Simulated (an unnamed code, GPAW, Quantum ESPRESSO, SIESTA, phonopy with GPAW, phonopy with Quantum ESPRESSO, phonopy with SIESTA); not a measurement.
**HfO2 (P-3m1): modes at Γ in several programs**

Is this structure of HfO2 (P-3m1) stable at the zone centre, and do the programs agree?

Main program and level: unnamed code; DFT LDA, scalar-relativistic, plane waves, PAW (first level).

## (1) The structure

The cell holds 3 atoms: 1 Hf and 2 O. Its edges and angles: a = 3.240 Å, b = 3.240 Å, c = 20.000 Å, α = 90.0°, β = 90.0°, γ = 120.0°. Vacuum lies along c.

Structure file:

```cif
data_structure
_symmetry_space_group_name_H-M 'P 1'
_symmetry_Int_Tables_number 1
_cell_length_a 3.2400
_cell_length_b 3.2400
_cell_length_c 20.0000
_cell_angle_alpha 90.000
_cell_angle_beta 90.000
_cell_angle_gamma 120.000
_cell_volume 181.82
loop_
_atom_site_label
_atom_site_type_symbol
_atom_site_fract_x
_atom_site_fract_y
_atom_site_fract_z
_atom_site_occupancy
Hf1 Hf 0.00000 0.00000 0.50000 1
O2 O 0.33333 0.66667 0.55635 1
O3 O 0.66667 0.33333 0.44365 1
```

## (2) A first look

A cheap run with smearing and empty bands tells whether the crystal has a gap, which sets the smearing width and the k meshes later on.

File input.yaml:

```yaml
crystal:
  lattice:
    - [3.24, 0.0, 0.0]
    - [-1.62, 2.80592, 0.0]
    - [0.0, 0.0, 20.0]
  atoms:
    - { symbol: Hf, position: [0.0, 0.0, 0.5] }
    - { symbol: O, position: [0.333333, 0.666667, 0.55635] }
    - { symbol: O, position: [0.666667, 0.333333, 0.44365] }
  periodic: [true, true, false]
kpoints:
  mp_grid: { grid: [6, 6, 1] }
hamiltonian:
  xc: lda
scf:
  occupations: { method: gaussian, width: 0.1 }
output:
  forces: true
  stress: true
  eigenvalues: true
```

Launch:

```sh
$ dft run input.yaml --threads 2 --pin off --max-ram 5120MiB --backend cpu --events-out ev --progress --plain --runs-dir out
```

Numbers of over 12 decimals in the logs are rounded to 6 here.

What it wrote:

```text
Warning: crystal.periodic: the lattice vector that does not repeat stood 0.000° off the slab's normal, 20.000 Å along it as the deck builds it. The run solves the slab on a vector along the normal, 28.308 Å long, with every atom where it was (on the deck's vector they left 17.75 Å outside them, and the widest stretch free of ions among them is 1.13 Å). A fractional position that the run reports is one of the run's ce [...]
Warning: the atoms were moved onto the symmetric positions of the space group found under crystal.symmetry.tolerance 1.0e-5 (fractional; no operation is sought that the atoms, as they stand in a round, miss by more than twice it, and no atom is moved by as much as it), and the run uses the moved positions. Before a round's move an operation carried an atom to 3.24e-6 Å from where it should land, the largest such dist [...]
[...]
E_core_change = 2.651086  (= ΣΔE_core)
  E_smearing   = -0.000000  (= −TS)
  E_closure    = -0.000000  (closes the sum)
  Σ components = -16591.491042   (vs F -16591.491042, Δ=0.00e0)
--- Forces (eV/Å), atoms counted from 1 ---
  atom   1  Hf     0.00000000     0.00000000     0.00000000
  atom   2  O     -0.00000000    -0.00000000    -3.06966701
  atom   3  O      0.00000000     0.00000000     3.06966701
  max |Σ_I F_I| component: 8.88e-16 eV/Å
--- 2D stress c σ (N/m, compression-positive) ---
       -9.566194      -0.000000      -0.000000
        0.000000      -9.566194       0.000000
        0.000000       0.000000       0.000000
  P = ½ c Tr σ = -9.5662 N/m
--- Band table (eV; the first three rows and the last of 7) ---
  k-point 0: bands = [... 15 lower, -11.5495, -9.2134, -8.9160, -8.9160, -4.0904, -4.0904, -3.4502, -2.4457]
  k-point 1: bands = [... 15 lower, -11.3032, -9.8861, -9.2281, -8.8957, -4.3428, -3.5284, -2.9472, -1.9397]
  k-point 2: bands = [... 15 lower, -10.9832, -10.2771, -9.5163, -8.9671, -4.7500, -2.6849, -2.4500, -0.8949]
  k-point 6: bands = [... 15 lower, -11.3285, -9.9019, -9.9019, -9.5139, -3.6543, -3.1011, -3.1011, 0.5146]
[key lines of the parts left out:]
SCF converged after 7 iterations
Free energy (F): -16591.491042 eV
Fermi energy:    -6.880248 eV
```

Wall time 1.3 s (2 threads of Arm Neoverse V2, shared host); peak memory 0.41 GiB; 2.4 s of CPU time.

Worked out from the results:

| Quantity | Value |
| --- | --- |
| gap on the k-mesh | 3.864 eV |
| area per atom | 3.03 Å² |

A gap of 3.9 eV opens on this mesh, so the crystal is taken as an insulator.

## (3) Rough relaxation

The start is far from rest, so a first relaxation with loose thresholds takes it most of the way.

input.yaml, as its differences from that of step 2:

```diff
@@ -11,3 +11,3 @@
 kpoints:
-  mp_grid: { grid: [6, 6, 1] }
+  mp_grid: { grid: [9, 9, 1] }
 hamiltonian:
@@ -20 +20,6 @@
   eigenvalues: true
+relax:
+  adjacent_minimum: "off"
+  f_tol: 0.05
+  max_steps: 80
+  cell: { stress_2d_tol: 0.02 }
```

What it wrote:

```text
[...]
Crystal: 3 atoms, lattice volume = 257.353 Å³
Basis set: ecut = 420 eV, 5147 PW (Γ)
Bands: 23, of which v1, the nominal top of the filled ones, is band 19 counted from 1 (18 counted from 0)
Symmetry: 12 space group operations
[...]
k-points: 12 of 81
[...]
SCF iter   1: F=—  HF=-16591.537191 eV  |F-HF|=—  |Δ(HF+E_count)|=         —  Δρ=8.72e-3  dr2=2.17e-1  ethr=1.77e-3  ⟨swp⟩=10.8  Hψ=1965  notcnv=0
[...]
SCF iter   8: F=-16591.491905 eV  HF=-16591.491905 eV  |F-HF|=2.19e-9  |Δ(HF+E_count)|=   5.04e-9  Δρ=1.45e-6  dr2=3.79e-9  ethr=1.23e-10  ⟨swp⟩=4.7  Hψ=1381  notcnv=0
SCF 1 converged in 8 iterations: F = -16591.491905 eV  dr2 = 3.79e-9
[...]
-0.000000      -0.007873      -0.000000
       -0.000000      -0.000000      -0.000000
  P = ½ c Tr σ = -0.0079 N/m
--- Band table (eV; the first three rows and the last of 12) ---
  k-point 0: bands = [... 15 lower, -11.6132, -8.8853, -8.3779, -8.3779, -3.0152, -3.0152, -2.5386, -0.5963]
  k-point 1: bands = [... 15 lower, -11.4558, -8.9592, -8.6524, -8.5679, -3.0341, -2.7054, -2.1823, -0.4991]
  k-point 2: bands = [... 15 lower, -11.1222, -9.8339, -8.9370, -8.3404, -3.1174, -2.0081, -1.7311, -0.2911]
  k-point 11: bands = [... 15 lower, -11.1975, -9.3607, -9.3607, -8.8295, -3.1329, -1.6521, -1.6521, 2.3331]
--- Relaxed structure (6 steps of the walk, 6 accepted, 2 SCFs on fresh bases) ---
  F+E_penalty+E_count = -16592.13517226 eV   max|allowed force component| = 9.109e-5 eV/Å   (the final SCF, on the basis selected at the relaxed cell)
  cell:  # Å, volume = 250.3838 Å³
    - [3.195827, 0.0, 0]
    - [-1.597913, 2.767667, 0]
    - [0, 0, 28.308]
  atoms:
    - { symbol: Hf, position: [0, 0, 0.353257] }
    - { symbol: O, position: [0.333333, 0.666667, 0.386966] }
    - { symbol: O, position: [0.666667, 0.333333, 0.319548] }
[key lines of the parts left out:]
SCF converged after 7 iterations
Free energy (F): -16592.135172 eV
Fermi energy:    -5.755391 eV
```

The job ended after 16 s (2 threads; peak memory 0.46 GiB).

Step by step:

```csv
step,energy less that of the first step (eV),largest force component (eV/Å),volume (Å³)
1,0.0000,3.0685,257.35
2,-0.6328,0.1230,255.35
3,-0.6483,0.0362,250.78
4,-0.6484,0.0073,250.68
5,-0.6484,0.0005,250.66
6*,-0.6432,0.0013,250.66
7,-0.6435,0.0002,250.38
8*,-0.6433,0.0001,250.38
```

Relaxation steps marked * repeat the geometry before them on a plane-wave basis chosen anew for their cell, so energy and pressure can jump there.

The run keeps the 12 symmetry operations that it works with, so distortions that break them were not tested.

```csv
cell as run,before,after,change
a (Å),3.240,3.196,-1.4 %
b (Å),3.240,3.196,-1.4 %
```

The atoms that moved most (Å, along periodic axes as changes of fractional coordinates times the final cell, across vacuum about the mean position):

```csv
atom,dx,dy,dz,length
O2,0.000,0.000,-0.173,0.173
O3,0.000,0.000,0.173,0.173
```

Final coordinates:

```xyz
3
Lattice="3.1958 0.0000 0.0000 -1.5979 2.7677 0.0000 0.0000 0.0000 28.3080" Properties=species:S:1:pos:R:3
Hf    0.0000    0.0000   10.0000
O     0.0000    1.8451   10.9542
O     1.5979    0.9226    9.0458
```

Numbers from this step:

| Property | Result |
| --- | --- |
| gap on the k-mesh | 4.923 eV |
| area per atom | 2.948 Å² |

## (4) Relaxing the cell and atoms

Harmonic phonons need atoms free of forces, and the cell at zero pressure is wanted, so the reference level first brings cell and atoms to rest.

File input.yaml:

```yaml
crystal:
  lattice:
    - [3.1958267505, 0.0, 0.0]
    - [-1.5979133752, 2.767667152, 0.0]
    - [0.0, 0.0, 28.308]
  atoms:
    - { symbol: Hf, position: [0.0, 0.0, 0.3532570298] }
    - { symbol: O, position: [0.3333333333, 0.6666666667, 0.3869658661] }
    - { symbol: O, position: [0.6666666667, 0.3333333333, 0.3195481935] }
  periodic: [true, true, false]
kpoints:
  mp_grid: { grid: [9, 9, 1] }
hamiltonian:
  xc: lda
scf:
  occupations: { method: gaussian, width: 0.02 }
output:
  forces: true
  stress: true
  eigenvalues: true
  write_density: true
  write_potential: true
  elf: true
  volumetric_format: npy
relax:
  adjacent_minimum: "off"
  f_tol: 0.005
  max_steps: 80
  cell: { stress_2d_tol: 0.02 }
```

What it wrote:

```text
[...]
Crystal: 3 atoms, lattice volume = 250.384 Å³
Basis set: ecut = 420 eV, 4943 PW (Γ)
Bands: 23, of which v1, the nominal top of the filled ones, is band 19 counted from 1 (18 counted from 0)
Symmetry: 12 space group operations
[...]
k-points: 12 of 81
[...]
SCF iter   1: F=—  HF=-16592.174439 eV  |F-HF|=—  |Δ(HF+E_count)|=         —  Δρ=8.25e-3  dr2=1.75e-1  ethr=1.77e-3  ⟨swp⟩=12.3  Hψ=2016  notcnv=0
[...]
SCF iter   8: F=-16592.135172 eV  HF=-16592.135172 eV  |F-HF|=1.65e-9  |Δ(HF+E_count)|=   1.34e-8  Δρ=6.47e-7  dr2=1.01e-9  ethr=1.49e-10  ⟨swp⟩=10.4  Hψ=2549  notcnv=0
SCF 1 converged in 8 iterations: F = -16592.135172 eV  dr2 = 1.01e-9
[...]
relax step   1: F+E_penalty+E_count = -16592.13517226 eV  Δ(F+E_penalty+E_count) = +0.000e0 eV  max|allowed force component| = 5.776e-5 eV/Å  Δτ_max = 0.0000 Å  P = -0.008 N/m  Ω = 250.384 Å³  fix = [c, alpha, beta]  reactions: c -0.000 N/m  (8 SCF iters, dr2 threshold 1.00e-7 eV, accepted)
[...]
SCF 2 converged in 6 iterations: F = -16592.135172 eV  dr2 = 6.86e-13
relax step   2: F+E_penalty+E_count = -16592.13517226 eV  Δ(F+E_penalty+E_count) = -1.019e-9 eV  max|allowed force component| = 8.973e-5 eV/Å  Δτ_max = 0.0000 Å  P = -0.008 N/m  Ω = 250.384 Å³  fix = [c, alpha, beta]  reactions: c -0.000 N/m  stress off target by 7.87e-3 N/m on what of the cell is left free  SCF on the basis re-selected at this cell (its energy is not comparable with the rows above)  (6 SCF iters)
basis re-selected at this cell: Δ(F+E_penalty+E_count) = -1.019e-9 eV, ΔP = +0.000 N/m vs the last step (what re-selecting the basis moved, of the pressure what is left beyond the Pulay correction that the steps carried, after the strain that the cell walked since its last selection, with what the two solves' SCF thresholds leave and, on support functions, any second-order correction that the steps lacked; it is no m [...]
WARN: The output density's exchange-correlation potential varies sharply where the density is thin. Do not read a vacuum level from v_tot or v_xc, or from such a field of the output density. On a cell that repeats whose density bears no net charge and no dipole along the vacuum's axis use v_es (v_loc + v_h of the components); under efield.dipole_correction with no amplitude use v_es + v_field, which holds any externa [...]
SCF converged after 6 iterations
Free energy (F): -16592.135172 eV
[...]
Internal energy: -16592.135172 eV  (E = F + TS)
E sigma→0 (E₀):  -16592.135172 eV
Fermi energy:    -5.756069 eV
[...]
--- Forces (eV/Å), atoms counted from 1 ---
  atom   1  Hf     0.00000000     0.00000000     0.00000000
  atom   2  O      0.00000000     0.00000000     0.00008973
  atom   3  O     -0.00000000    -0.00000000    -0.00008973
  max |Σ_I F_I| component: 9.25e-18 eV/Å
--- 2D stress c σ (N/m, compression-positive) ---
       -0.007874       0.000000       0.000000
        0.000000      -0.007874       0.000000
        0.000000       0.000000       0.000000
  P = ½ c Tr σ = -0.0079 N/m
--- Band table (eV; the first three rows and the last of 12) ---
  k-point 0: bands = [... 15 lower, -11.6132, -8.8853, -8.3779, -8.3779, -3.0152, -3.0152, -2.5386, -0.5963]
  k-point 1: bands = [... 15 lower, -11.4558, -8.9592, -8.6524, -8.5679, -3.0341, -2.7054, -2.1823, -0.4991]
  k-point 2: bands = [... 15 lower, -11.1222, -9.8339, -8.9370, -8.3404, -3.1174, -2.0081, -1.7311, -0.2911]
  k-point 11: bands = [... 15 lower, -11.1975, -9.3607, -9.3607, -8.8295, -3.1329, -1.6521, -1.6521, 2.3331]
--- Relaxed structure (1 steps of the walk, 1 accepted, 1 SCFs on fresh bases) ---
[...]
cell:  # Å, volume = 250.3838 Å³
    - [3.195827, -2.8867505110361307e-11, 0.0]
    - [-1.597913, 2.767667, 0.0]
    - [0.0, 0.0, 28.308]
  atoms:
    - { symbol: Hf, position: [0.0, 0.0, 0.353257] }
    - { symbol: O, position: [0.333333, 0.666667, 0.386966] }
    - { symbol: O, position: [0.666667, 0.333333, 0.3195481935] }
```

It took 5 s on 2 threads; peak memory 0.46 GiB.

Little changed from the start: no atom moved by 0.005 Å and no cell edge by 0.1 %.

## (5) Tight relaxation

Linear response wants forces and stress near zero, so the relaxation is tightened. Mesh or smearing change with it, which can move the cell a little.

input.yaml, as its differences from that of step 4:

```diff
@@ -15,3 +15,3 @@
 scf:
-  occupations: { method: gaussian, width: 0.02 }
+  occupations: { method: fixed }
 output:
@@ -26,4 +26,4 @@
   adjacent_minimum: "off"
-  f_tol: 0.005
-  max_steps: 80
-  cell: { stress_2d_tol: 0.02 }
+  f_tol: 0.001
+  max_steps: 60
+  cell: { stress_2d_tol: 0.002 }
```

What it wrote:

```text
[...]
Crystal: 3 atoms, lattice volume = 250.384 Å³
Basis set: ecut = 420 eV, 4943 PW (Γ)
Bands: 23, of which v1, the nominal top of the filled ones, is band 19 counted from 1 (18 counted from 0)
Symmetry: 12 space group operations
[...]
k-points: 12 of 81
[...]
SCF iter   1: F=—  HF=-16592.174269 eV  |F-HF|=—  |Δ(HF+E_count)|=         —  Δρ=8.12e-3  dr2=1.70e-1  ethr=1.77e-3  ⟨swp⟩=7.1  Hψ=1542  notcnv=0  defer=23
[...]
SCF iter   9: F=-16592.135172 eV  HF=-16592.135172 eV  |F-HF|=6.18e-11  |Δ(HF+E_count)|=  9.82e-11  Δρ=1.44e-7  dr2=4.16e-11  ethr=3.78e-12  ⟨swp⟩=8.9  Hψ=2221  notcnv=0
SCF 1 converged in 9 iterations: F = -16592.135172 eV  dr2 = 4.16e-11
[...]
relax step   1: F+E_penalty+E_count = -16592.13517226 eV  Δ(F+E_penalty+E_count) = +0.000e0 eV  max|allowed force component| = 9.091e-5 eV/Å  Δτ_max = 0.0000 Å  P = -0.008 N/m  Ω = 250.384 Å³  fix = [c, alpha, beta]  reactions: c -0.000 N/m  (9 SCF iters, dr2 threshold 1.00e-7 eV, accepted)
[...]
relax step   2: F+E_penalty+E_count = -16592.13519343 eV  Δ(F+E_penalty+E_count) = -2.117e-5 eV  max|allowed force component| = 5.411e-4 eV/Å  Δτ_max = 0.0001 Å  P = +0.001 N/m  Ω = 250.361 Å³  energy of the carried Pulay correction = +2.103e-5 eV  fix = [c, alpha, beta]  reactions: c +0.000 N/m  (5 SCF iters, dr2 threshold 1.09e-10 eV, accepted)
[...]
relax step   3: F+E_penalty+E_count = -16592.13512299 eV  Δ(F+E_penalty+E_count) = +7.044e-5 eV  max|allowed force component| = 5.424e-4 eV/Å  Δτ_max = 0.0000 Å  P = +0.000 N/m  Ω = 250.361 Å³  fix = [c, alpha, beta]  reactions: c +0.000 N/m  stress off target by 8.45e-5 N/m on what of the cell is left free  SCF on the basis re-selected at this cell (its energy is not comparable with the rows above)  (7 SCF iters)
[...]
SCF converged after 7 iterations
Free energy (F): -16592.135123 eV
[...]
Internal energy: -16592.135123 eV  (E = F + TS)
E sigma→0 (E₀):  -16592.135123 eV
Fermi energy:    -8.218026 eV
[...]
--- Forces (eV/Å), atoms counted from 1 ---
  atom   1  Hf     0.00000000     0.00000000     0.00000000
  atom   2  O     -0.00000000     0.00000000    -0.00054238
  atom   3  O      0.00000000    -0.00000000     0.00054238
  max |Σ_I F_I| component: 4.63e-18 eV/Å
--- 2D stress c σ (N/m, compression-positive) ---
        0.000084      -0.000000      -0.000000
       -0.000000       0.000084       0.000000
       -0.000000       0.000000       0.000000
  P = ½ c Tr σ = 0.0001 N/m
--- Band table (eV; the first three rows and the last of 12) ---
  k-point 0: bands = [... 15 lower, -11.6141, -8.8859, -8.3785, -8.3785, -3.0154, -3.0154, -2.5382, -0.5962]
  k-point 1: bands = [... 15 lower, -11.4567, -8.9598, -8.6529, -8.5684, -3.0345, -2.7056, -2.1820, -0.4990]
  k-point 2: bands = [... 15 lower, -11.1229, -9.8347, -8.9375, -8.3409, -3.1180, -2.0082, -1.7308, -0.2912]
  k-point 11: bands = [... 15 lower, -11.1981, -9.3615, -9.3615, -8.8301, -3.1327, -1.6524, -1.6524, 2.3335]
--- Relaxed structure (2 steps of the walk, 2 accepted, 1 SCFs on fresh bases) ---
[...]
cell:  # Å, volume = 250.3607 Å³
    - [3.195679, -2.8866170004783807e-11, 0]
    - [-1.597839, 2.767539, 0]
    - [0, 0, 28.308]
  atoms:
    - { symbol: Hf, position: [0, 0, 0.353257] }
    - { symbol: O, position: [0.333333, 0.666667, 0.386970] }
    - { symbol: O, position: [0.666667, 0.333333, 0.319544] }
```

Run time: 7 s. Hardware: 2 threads; peak memory 0.46 GiB.

Little changed from the start: no atom moved by 0.005 Å and no cell edge by 0.1 %.

Worked out from the results:

```yaml
gap_on_the_k_mesh: 4.922 eV
```

(Continued in part 2 of 3.)

[Host names and launcher messages were left out of these logs when they were recorded.]

[Logs are printed without paths, hosts, clocks, repeated set-up lines and the standing remarks that a program may print on its own settings, such as how far it seeks lower states.]

[Hosts, paths, dates, database ids (printed as entryN), source tags and the programs' standing remarks are cut or masked in the printed files.]

[This study's Quantum ESPRESSO runs used version 7.5.]
